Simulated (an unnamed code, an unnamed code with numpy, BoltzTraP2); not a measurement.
# LiTlI2 (invented, alpha-NaFeO2 type): hole mobility, acoustic against temperature, fitted and tested on a withheld row

System: LiTlI2 (invented, alpha-NaFeO2 type), 1 Li, 1 Tl and 2 I in the cell, space group R-3m. Cell as run: a = 8.188, b = 8.188, c = 8.188 Å, angles 31.2, 31.2, 31.2°, 4 atoms. From the study “What limits the mobility in LiTlI2 (invented, alpha-NaFeO2 type)”.

Method: DFT PBEsol, scalar-relativistic, plane waves, PAW (unnamed code). Settings shared by all rows: cutoff 420 eV. The relaxation-time mobilities include in-scattering, computed again from the inputs after a first pass without it. The continuum model cannot tell whether a carrier traps itself on a few atoms, as holes do in many halides and oxides. Two models stand side by side: the polaron model dresses the carrier and counts polar modes alone, while the relaxation-time model keeps the bare mass and adds acoustic and impurity scattering, so their mobilities need not agree. Hellwarth's formula also reads low where kT is well under the phonon energy, by about 3kT/2ħω. These are closed-form models on parabolic, isotropic bands, good for trends.

Models at n = N_ionised = 1e16 cm^-3; no intervalley or optical deformation scattering.

Computed values, one withheld:

```csv
temperature (K),"hole mobility, acoustic (cm²/Vs)"
100,9080
150,4940
200,?
300,1750
400,1140
500,812
700,490
```

Q: Choose a law, fit it, and give the withheld hole mobility, acoustic (temperature = 200 K).

**Law.** Phonon-limited mobilities often follow a power of the temperature over a limited range, a straight line of ln μ against ln T. Only rows from 200 K up are used. In symbols, ln μ = c0 + c1 ln T, with hole mobility, acoustic in cm²/Vs.

**Fit.** Least squares on 4 rows: the means are 6.11525 for ln T and 6.85003 for ln μ; the sums about the means are Sxx = 0.384441 and Sxy = -0.578089. So c1 = Sxy/Sxx = -1.5037 and c0 = 6.85003 − c1 × 6.11525 = 16.046.

```csv
temperature (K),ln T,ln μ,computed,fit,computed − fit
300,5.7038,7.4674,1750,1753.2,-3.2
400,5.9915,7.0388,1140,1137.5,2.5
500,6.2146,6.6995,812,813.3,-1.3
700,6.5511,6.1944,490,490.3,-0.3
```

The exponent is c1 = -1.5, so μ goes as T^-1.5 over this range. This recovers the T^(−3/2) law that the deformation-potential formula has built in.

**Prediction.** At temperature = 200 K, ln T = 5.2983, the fit gives ln μ = 8.0789, so the law predicts 3225.8 cm²/Vs. The computed value is 3210 cm²/Vs, 15.8 below the prediction (0.5 % of it). The row lies beyond the fitted rows, so this is an extrapolation.

Measured cost of this study's runs, whether or not they are used above (PBEsol, LiTlI2, 4 atoms), all on 2 threads of AMD EPYC 9R45 (Zen 5), shared host:

| program | run | k-mesh | cutoff | dense mesh | runs | wall time |
| --- | --- | --- | --- | --- | --- | --- |
| unnamed code | SCF | 6×6×6 | 420 eV | – | 4 | 1.7 to 8.3 s each |
| unnamed code | cell relaxation | 6×6×6 | 420 eV | – | 1 | 11 s |
| unnamed code | cell relaxation | 9×9×9 | 420 eV | – | 2 | 16 to 17 s each |
| unnamed code | SCF | 9×9×9 | 420 eV | – | 1 | 3.6 s |
| unnamed code | SCF, dense-mesh levels and bands, from a saved state | 9×9×9 | 420 eV | 18×18×18 | 1 | 23 s |
| unnamed code | SCF and states at listed k-points, from a saved state | 9×9×9 | 420 eV | – | 1 | 8.7 s |
| BoltzTraP2 | BoltzTraP2 interpolation and integration | – | – | 18×18×18 | 1 | 7 s |
| unnamed code | relaxation of atoms and states at listed k-points | 6×6×6 | 420 eV | – | 6 | 3.9 to 7.4 s each |
| unnamed code | DFPT phonons | 9×9×9 | 420 eV | – | 1 | 6.7 min |

[Launcher and loader lines and one remark on files are left out of these logs.]

[Logs are printed without paths, hosts, clocks, repeated set-up lines and the standing remarks that a program may print on its own settings, such as how far it seeks lower states.]

[Hosts, paths, dates, database ids (printed as entryN), source tags and the programs' standing remarks are cut or masked in the printed files.]
